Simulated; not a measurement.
# Simulated STM of Pd(110)-(1x2)-Co surface alloy, part 2 of 4

Aim: Tersoff-Hamann images and vacuum spectra of Pd(110)-(1x2)-Co surface alloy.

Plane-wave DFT, PBE, built-in PAW (the session's first sound run).

So far, work function, upper face (eV): step 2 (relaxation) 4.48.

## (3) Band densities for the images

This step: plane-wave DFT, PBE, built-in PAW; Tersoff-Hamann images.

In the Tersoff-Hamann model the current follows the density of the states between the Fermi level and the bias, at the tip's place. That density is a faint tail, so the mesh is dense, empty bands are added and converged tightly, and narrow windows give the spectrum.

Contents of input.yaml:

```yaml
crystal:
  lattice:
    - [7.78, 0.0, 0.0]
    - [0.0, 2.7506453788, 0.0]
    - [0.0, 0.0, 22.8012907576]
  atoms:
    - { symbol: Pd, position: [0.0, 0.0, 0.3727859133] }
    - { symbol: Pd, position: [0.5, 0.0, 0.3727859133] }
    - { symbol: Pd, position: [0.25, 0.5, 0.4331036692] }
    - { symbol: Pd, position: [0.75, 0.5, 0.4331036692] }
    - { symbol: Pd, position: [0.0, 0.0, 0.4958346613] }
    - { symbol: Pd, position: [0.5, 0.0, 0.493846455] }
    - { symbol: Pd, position: [0.258339897, 0.5, 0.5621527026] }
    - { symbol: Pd, position: [0.741660103, 0.5, 0.5621527026] }
    - { symbol: Pd, position: [0.0, 0.0, 0.6153671153] }
    - { symbol: Co, position: [0.5, 0.0, 0.6044579996], spin: 2.0 }
magnetization:
  spin_polarized: true
kpoints:
  mp_grid: { grid: [8, 22, 1] }
hamiltonian:
  xc: pbe
scf:
  occupations: { method: fermi_dirac, width: 0.05 }
  convergence: { dr2_threshold: 1.0e-09 }
  n_extra_bands: 22
efield:
  axis: 3
  dipole_correction: true
  ramp_position: 0.97
  ramp_width: 0.06
output:
  band_densities:
    - { e_range: [-0.3, 0] }
    - { e_range: [-1.0, 0] }
    - { e_range: [-2.0, 0] }
    - { e_range: [0, 0.3] }
    - { e_range: [0, 1.0] }
    - { e_range: [0, 2.0] }
    - { e_range: [-2.0, -1.8] }
    - { e_range: [-1.8, -1.6] }
    - { e_range: [-1.6, -1.4] }
    - { e_range: [-1.4, -1.2] }
    - { e_range: [-1.2, -1.0] }
    - { e_range: [-1.0, -0.8] }
    - { e_range: [-0.8, -0.6] }
    - { e_range: [-0.6, -0.4] }
    - { e_range: [-0.4, -0.2] }
    - { e_range: [-0.2, 0.0] }
    - { e_range: [0.0, 0.2] }
    - { e_range: [0.2, 0.4] }
    - { e_range: [0.4, 0.6] }
    - { e_range: [0.6, 0.8] }
    - { e_range: [0.8, 1.0] }
    - { e_range: [1.0, 1.2] }
    - { e_range: [1.2, 1.4] }
    - { e_range: [1.4, 1.6] }
    - { e_range: [1.6, 1.8] }
    - { e_range: [1.8, 2.0] }
  band_residual_tolerance: 0.0001
  dos: { projected: true, e_range: [-5, 4] }
  write_potential: true
  write_density: true
  volumetric_format: npy
```

Command:

```sh
> dft run input.yaml --threads 8 --pin off --max-ram 12288MiB --backend cpu --events-out ev --progress --plain --runs-dir out
```

Numbers of over 12 decimals in the logs are rounded to 6 here.

What it wrote:

```text
[...]
Crystal: 10 atoms, lattice volume = 487.948 Å³
Basis set: ecut = 420 eV, 9571 PW (Γ)
Bands: 112, of which v1, the nominal top of the filled ones, is band 90 counted from 1 (89 counted from 0)
Symmetry: 4 space group operations
k-points: 60 of 176
[...]
Starting moments: Σ|m| = 2 μB on 1 of 10 sites
[...]
SCF iter   1: F=—  HF=-67885.293802 eV  |F-HF|=—  |Δ(HF+E_count)|=         —  Δρ=6.20e-2 (↑4.88e-2 ↓6.20e-2)  dr2=9.77e1  dr2_m=7.68e-1  M=1.569 μB ∫|m|=1.688 μB  β_m=1.00  ethr=3.10e-3  p=-0.000 e·Å  D=-1.82e-6 V/Å  ΔV_dip=0.00 eV  dr2_dipole=4.68e0  V_vac-E_F(+/−)=2.82/2.82 eV  ⟨swp⟩=8.2  Hψ=59638  notcnv=0  defer=343
[...]
SCF iter  20: F=-67877.327631 eV  HF=-67877.327631 eV  |F-HF|=1.60e-10  |Δ(HF+E_count)|=  1.75e-10  Δρ=1.80e-7 (↑1.11e-7 ↓1.80e-7)  dr2=4.94e-10  dr2_m=3.50e-11  M=5.331 μB ∫|m|=5.670 μB  ethr=1.00e-12  p=0.034 e·Å  D=1.24e-2 V/Å  ΔV_dip=-0.28 eV  dr2_dipole=3.15e-12  V_vac-E_F(+/−)=4.45/4.74 eV  ⟨swp⟩=21.3  Hψ=67328  notcnv=0
SCF 1 converged in 20 iterations: F = -67877.327631 eV  dr2 = 4.94e-10
[...]
SCF converged after 20 iterations
Magnetization: 5.3308 μB (92.1654 up, 86.8346 down)
Absolute magnetization: 5.6697 μB (∫|ρ↑−ρ↓|, with the PAW one-centre terms)
[...]
Per-site moments (μB) at R_I (Å): [(0.334727, 1.134641), (0.313091, 1.134641), (0.341898, 1.134641), (0.341898, 1.134641), (0.328902, 1.124266), (0.396338, 1.040360), (0.385608, 1.040026), (0.385608, 1.040026), (0.313481, 1.122378), (2.218378, 1.040026)]
Free energy (F): -67877.327631 eV
[...]
Internal energy: -67877.196590 eV  (E = F + TS)
E sigma→0 (E₀):  -67877.262110 eV
Entropy (-TS):   -0.131042 eV (-13.104 meV/atom)
Fermi energy:    2.588581 eV
Dipole field:    D = 0.012427 V/Å  (p = 0.033511 e·Å, saw-weighted, corrected)
Work function:   Φ+ = 4.4540 eV   Φ− = 4.7373 eV
[...]
--- Band table (eV; the first three rows and the last of 120) ---
  k-point 0 ↑: bands = [... 86 lower, 1.9819, 2.0267, 2.1093, 2.2739, 2.3057, 2.3861, 2.4381, 2.5447, ... 18 higher]
  k-point 1 ↑: bands = [... 86 lower, 1.9757, 2.0045, 2.0680, 2.2152, 2.2808, 2.3465, 2.3877, 2.5226, ... 18 higher]
  k-point 2 ↑: bands = [... 86 lower, 1.9166, 1.9702, 2.0129, 2.1644, 2.2674, 2.2872, 2.3542, 2.4864, ... 18 higher]
  k-point 59 ↓: bands = [... 86 lower, 2.9179, 2.9348, 2.9415, 3.1902, 4.7612, 5.0657, 5.0894, 5.2724, ... 18 higher]
--- Band densities, each state counted as filled ---
  window                                       electrons  max residual (eV)  cut levels
  e_range: [-0.3, 0]                 2.903409 + 2.965909             3.7e-6           0
  e_range: [-1, 0]                 10.920455 + 11.079545             3.7e-6           0
  e_range: [-2, 0]                 22.250000 + 21.295455             3.7e-6           0
  e_range: [0, 0.3]                  0.494318 + 3.914773             3.2e-5           0
  e_range: [0, 1]                    1.482955 + 6.687500             3.2e-5           0
  e_range: [0, 2]                    2.835227 + 8.062500             3.3e-5           0
  e_range: [-2, -1.8]                2.005682 + 2.164773             2.0e-6           0
  e_range: [-1.8, -1.6]              2.210227 + 1.903409             1.9e-6           0
  e_range: [-1.6, -1.4]              2.352273 + 1.846591             1.8e-6           0
  e_range: [-1.4, -1.2]              2.545455 + 2.062500             1.8e-6           0
  e_range: [-1.2, -1]                2.215909 + 2.238636             1.7e-6           0
  e_range: [-1, -0.8]                2.062500 + 2.517045             1.9e-6           0
  e_range: [-0.8, -0.6]              2.647727 + 2.096591             2.4e-6           0
  e_range: [-0.6, -0.4]              2.125000 + 2.244318             2.5e-6           0
  e_range: [-0.4, -0.2]              2.386364 + 2.107955             2.8e-6           0
  e_range: [-0.2, 0]                 1.698864 + 2.113636             3.7e-6           0
  e_range: [0, 0.2]                  0.369318 + 2.460227             2.8e-5           0
  e_range: [0.2, 0.4]                0.267045 + 2.295455             3.2e-5           0
  e_range: [0.4, 0.6]                0.323864 + 1.056818             3.2e-5           0
  e_range: [0.6, 0.8]                0.295455 + 0.465909             3.1e-5           0
  e_range: [0.8, 1]                  0.227273 + 0.409091             3.1e-5           0
  e_range: [1, 1.2]                  0.306818 + 0.261364             3.1e-5           0
  e_range: [1.2, 1.4]                0.261364 + 0.250000             3.3e-5           0
  e_range: [1.4, 1.6]                0.244318 + 0.301136             2.7e-5           0
  e_range: [1.6, 1.8]                0.238636 + 0.318182             3.0e-5           0
  e_range: [1.8, 2]                  0.301136 + 0.244318             2.7e-5           0
```

Elapsed: 3.9 min, on 8 threads of Arm Neoverse V2, shared host; peak memory 6.8 GiB; 30 min of CPU time.

This step gave:

```yaml
energy_at_zero_smearing: -67877.2621 eV
total_moment: 5.331 μB
work_function_upper_face: 4.454 eV
work_function_lower_face: 4.737 eV
dipole_along_the_normal: 0.03351 e·Å
decay_constant_at_minus_0p3_v: 1.241 Å⁻¹
decay_constant_at_minus_1_v: 1.248 Å⁻¹
decay_constant_at_minus_2_v: 1.277 Å⁻¹
decay_constant_at_plus_0p3_v: 1.091 Å⁻¹
decay_constant_at_plus_1_v: 1.043 Å⁻¹
decay_constant_at_plus_2_v: 1.039 Å⁻¹
step_between_the_vacuum_levels: -0.2834 eV
```

Tip height over the top atom over a1 and a2. Constant current at the density 5.597e-05 e/Å^3, sample bias +1 V.

Ten even steps from '_' (3.91 Å) to '@' (4.14 Å):
```
@@@@%%##++--::..______..::::::::..______..::--++##%%@@
@@@@%%##++--::________..::::::::..________::--++##%%@@
@@@@%%##++--::________..::::::::..________::--++##%%@@
@@@@%%##++--::________..::::::::..________::--++##%%@@
@@@@%%##++--::________....::::....________::--++##%%@@
@@@@%%##++--..________....::::....________..--++##%%@@
@@@@%%##++--..________....::::....________..--++##%%@@
@@@@%%**++--..________....::::....________..--++**%%@@
@@@@%%**++--..________....::::....________..--++**%%@@
@@@@%%**++--..________....::::....________..--++**%%@@
@@@@%%**++--..________....::::....________..--++**%%@@
@@@@%%**++--..________....::::....________..--++**%%@@
@@@@%%##++--..________....::::....________..--++##%%@@
@@@@%%##++--..________....::::....________..--++##%%@@
@@@@%%##++--::________....::::....________::--++##%%@@
@@@@%%##++--::________..::::::::..________::--++##%%@@
@@@@%%##++--::________..::::::::..________::--++##%%@@
@@@@%%##++--::________..::::::::..________::--++##%%@@
@@@@%%##++--::..______..::::::::..______..::--++##%%@@
@@@@%%##++--::..______..::::::::..______..::--++##%%@@
```
Columns: a1 from 0 to 0.963; rows upwards: a2 from 0 to 0.95.

Tip height over the top atom over a1 and a2. Constant current at the density 2.010e-06 e/Å^3, sample bias -0.3 V.

Ten even steps from '0' (3.83 Å) to '9' (4.23 Å):
```
999865321001111110012356899
999865321001111110012356899
998764310001111110001346789
998764310001111110001346789
988764210001111110001246788
887754210000111100001245778
887653210000111100001235678
887653210000111100001235678
877653200000111100000235677
877653200000111100000235677
877653200000111100000235677
887653210000111100001235678
887653210000111100001235678
887754210000111100001245778
988764210001111110001246788
998764310001111110001346789
998764310001111110001346789
999865321001111110012356899
999865321001111110012356899
999865321001111110012356899
```
Columns: a1 from 0 to 0.963; rows upwards: a2 from 0 to 0.95.

Tip height over the top atom over a1 and a2. Constant current at the density 1.037e-05 e/Å^3, sample bias -1 V, tip polarisation 0.4 along the up spin.

Ten even steps from '_' (3.81 Å) to '@' (4.22 Å):
```
@@@@@@%%##++--::..____________________..::--++##%%@@@@
@@@@@@%%##++--::..____________________..::--++##%%@@@@
@@@@@@%%**++--::________________________::--++**%%@@@@
@@@@@@%%**++--::________________________::--++**%%@@@@
@@@@%%##**++--::________________________::--++**##%%@@
@@@@%%##**++--..________________________..--++**##%%@@
@@@@%%##**++--..________________________..--++**##%%@@
@@@@%%##**==--..________________________..--==**##%%@@
@@%%%%##**==--..________________________..--==**##%%%%
@@%%%%##**==--..________________________..--==**##%%%%
@@%%%%##**==--..________________________..--==**##%%%%
@@@@%%##**==--..________________________..--==**##%%@@
@@@@%%##**++--..________________________..--++**##%%@@
@@@@%%##**++--..________________________..--++**##%%@@
@@@@%%##**++--::________________________::--++**##%%@@
@@@@@@%%**++--::________________________::--++**%%@@@@
@@@@@@%%**++--::________________________::--++**%%@@@@
@@@@@@%%##++--::..____________________..::--++##%%@@@@
@@@@@@%%##++--::..____________________..::--++##%%@@@@
@@@@@@%%##++--::..____________________..::--++##%%@@@@
```
Columns: a1 from 0 to 0.963; rows upwards: a2 from 0 to 0.95.

Tip height over the top atom over a1 and a2. Constant current at the density 8.414e-04 e/Å^3, sample bias -2 V, tip polarisation 0.4 along the up spin.

Ten even steps from '0' (2.19 Å) to '9' (2.80 Å):
```
999864210012333321001246899
999864210012333321001246899
998764210012333321001246789
998764210012333321001246789
998764200012333321000246789
998754200012333321000245789
988753200012333321000235788
888753100012233221000135788
888653100012233221000135688
888653100012233221000135688
888653100012233221000135688
888753100012233221000135788
988753200012333321000235788
998754200012333321000245789
998764200012333321000246789
998764210012333321001246789
998764210012333321001246789
999864210012333321001246899
999864210012333321001246899
999864210012333321001246899
```
Columns: a1 from 0 to 0.963; rows upwards: a2 from 0 to 0.95.

Density over a1 and a2. Constant height 4 Å over the top atom, sample bias -2 V, tip polarisation 0.4 along the up spin.

Ten even steps from '_' (1.28 × 1e-5 e/Å³) to '@' (3.07 × 1e-5 e/Å³):
```
@@@@%%##++--::..________________________..::--++##%%@@
@@@@%%##++--::..________________________..::--++##%%@@
@@@@%%**++--::..________________________..::--++**%%@@
@@@@%%**++--::..________________________..::--++**%%@@
@@@@%%**++--::..________________________..::--++**%%@@
@@@@%%**++--::____________________________::--++**%%@@
@@%%##**==--..____________________________..--==**##%%
@@%%##**==--..____________________________..--==**##%%
@@%%##**==--..____________________________..--==**##%%
@@%%##**==--..____________________________..--==**##%%
@@%%##**==--..____________________________..--==**##%%
@@%%##**==--..____________________________..--==**##%%
@@%%##**==--..____________________________..--==**##%%
@@@@%%**++--::____________________________::--++**%%@@
@@@@%%**++--::..________________________..::--++**%%@@
@@@@%%**++--::..________________________..::--++**%%@@
@@@@%%**++--::..________________________..::--++**%%@@
@@@@%%##++--::..________________________..::--++##%%@@
@@@@%%##++--::..________________________..::--++##%%@@
@@@@%%##++--::..________________________..::--++##%%@@
```
Columns: a1 from 0 to 0.963; rows upwards: a2 from 0 to 0.95.

Table of local density of states 4 A over the top atom by energy, zero at the Fermi level; values in e/(Å³ eV):

```csv
energy (eV),mean over the cell,over Co (atom 10),over Pd (atom 9)
-1.90,4.9e-6,3.7e-6,7.1e-6
-1.70,3.9e-6,3.0e-6,5.4e-6
-1.50,9.7e-6,5.6e-6,1.7e-5
-1.30,1.0e-5,8.2e-6,1.6e-5
-1.10,1.1e-5,1.0e-5,1.5e-5
-0.90,1.4e-5,1.2e-5,2.0e-5
-0.70,1.6e-5,1.0e-5,2.9e-5
-0.50,8.3e-6,4.7e-6,1.5e-5
-0.30,7.8e-6,6.8e-6,1.3e-5
-0.10,6.4e-6,4.4e-6,1.3e-5
0.10,5.1e-5,5.0e-5,7.3e-5
0.30,3.5e-5,3.3e-5,4.6e-5
0.50,8.6e-5,7.7e-5,1.2e-4
0.70,5.7e-5,5.6e-5,7.3e-5
0.90,5.1e-5,4.4e-5,7.3e-5
1.10,4.3e-5,3.6e-5,6.3e-5
1.30,4.5e-5,3.8e-5,6.4e-5
1.50,3.4e-5,2.7e-5,5.2e-5
1.70,3.8e-5,3.1e-5,5.3e-5
1.90,4.3e-5,3.7e-5,6.2e-5
```

Spin polarisation of the vacuum states at 4 A against energy, zero at the Fermi level:

```
energy (eV)  mean over the cell  over Co (atom 10)  over Pd (atom 9)
      -1.90              -0.254             0.0884            -0.440
      -1.70               0.237              0.446             0.276
      -1.50               0.345              0.634             0.272
      -1.30               0.104              0.472           -0.0737
      -1.10              -0.111             0.0635            -0.190
      -0.90              0.0267             -0.232             0.308
      -0.70              -0.199             -0.304            -0.158
      -0.50               0.159             -0.185             0.355
      -0.30             -0.0360             -0.128             0.206
      -0.10               0.110             0.0727             0.128
       0.10               0.444              0.578             0.191
       0.30               0.188              0.115             0.233
       0.50              -0.340             -0.498            -0.203
       0.70              -0.271             -0.475            -0.112
       0.90              -0.142             -0.174            -0.133
       1.10              -0.281             -0.441            -0.230
       1.30              0.0828              0.182            0.0777
       1.50              -0.230             -0.418            -0.209
       1.70             -0.0308              0.126           -0.0520
       1.90             -0.0533             -0.204           -0.0472
```

States from -1 to 0 eV. The planar mean of the window's density by height over the top atom:

```csv
height over the top atom (Å),planar mean of the window's density (e/Å³)
1.50,0.00538
1.75,0.00285
2.00,0.00151
2.25,8.1e-4
2.50,4.3e-4
2.75,2.3e-4
3.00,1.3e-4
3.25,6.8e-5
3.50,3.6e-5
3.75,2.0e-5
4.00,1.0e-5
4.25,5.6e-6
4.50,3.0e-6
4.75,1.6e-6
5.00,8.6e-7
5.25,4.6e-7
5.50,2.5e-7
5.75,1.3e-7
6.00,7.1e-8
6.25,3.8e-8
6.50,2.0e-8
6.75,1.1e-8
7.00,5.9e-9
```

Projected DOS per atom over height of the atomic layer and energy from the Fermi level. Layers: Pd2 Pd2 Pd2 Pd2 CoPd from below.

Ten even steps from '_' (0.01 states/eV) to '@' (2.94 states/eV), each cell a mean:
```
__________
__________
__________
__________
__________
__________
__________
__________
____....==
======::##
@@%%++==**
@@##++++%%
@@******##
@@==**++##
%%++****##
%%**######
****++####
**%%++%%**
--**++**++
::**##**--
..++%%++::
__::====::
```
Columns: height of the atomic layer (Å) from 8.5 to 13.9 (not evenly spaced); rows upwards: energy from the Fermi level (eV) from -4.97 to 3.92.

Site moment by atom:

```csv
atom,site moment (μB)
Pd1,0.33
Pd2,0.31
Pd3,0.34
Pd4,0.34
Pd5,0.33
Pd6,0.40
Pd7,0.39
Pd8,0.39
Pd9,0.31
Co10,2.22
```

Spin density in the ca plane at fractional y = 0.000, with atoms of Pd and Co within 0.2 Å of it.

Ten even steps from '0' (0.0 e/Å³) to '9' (5.4 e/Å³), each cell a mean:
```
00000000000000000000000000000000000000000000
00000000000000000000000000000000000000000000
00000000000000000000000000000000000000000000
00000000000000000000000000000000000000000000
00000000000000000000000000000000000000000000
00000000000000000000000000000000000000000000
00000000000000000000000000000000000000000000
00000000000000000000000000000000000000000000
00000000000000000000000000000000000000000000
00000000000000000000001651000000000000000000
00000000000000000000002981000000000000000000
00000000000000000000000220000000000000000000
00000000000000000000000000000000000000000000
00000000000000000000000000000000000000000000
00000000000000000000000000000000000000000000
00000000000000000000000000000000000000000000
00000000000000000000000000000000000000000000
00000000000000000000000000000000000000000000
00000000000000000000000000000000000000000000
00000000000000000000000000000000000000000000
00000000000000000000000000000000000000000000
```
Columns run along c (16.0 Å, from fractional 0.23 to 0.93 of the cell), rows up along a (7.8 Å). Atoms in or near the plane, at fractional coordinates: Pd at (0.37, 0.00), Pd at (0.37, 0.50), Pd at (0.50, 0.00), Pd at (0.49, 0.50), Pd at (0.62, 0.00), Co at (0.60, 0.50).

[end of part 2 of 4]

[Logs are printed without paths, hosts, clocks, repeated set-up lines and the standing remarks that a program may print on its own settings, such as how far it seeks lower states.]

[Hosts, paths, dates, database ids (printed as entryN), source tags and the programs' standing remarks are cut or masked in the printed files.]
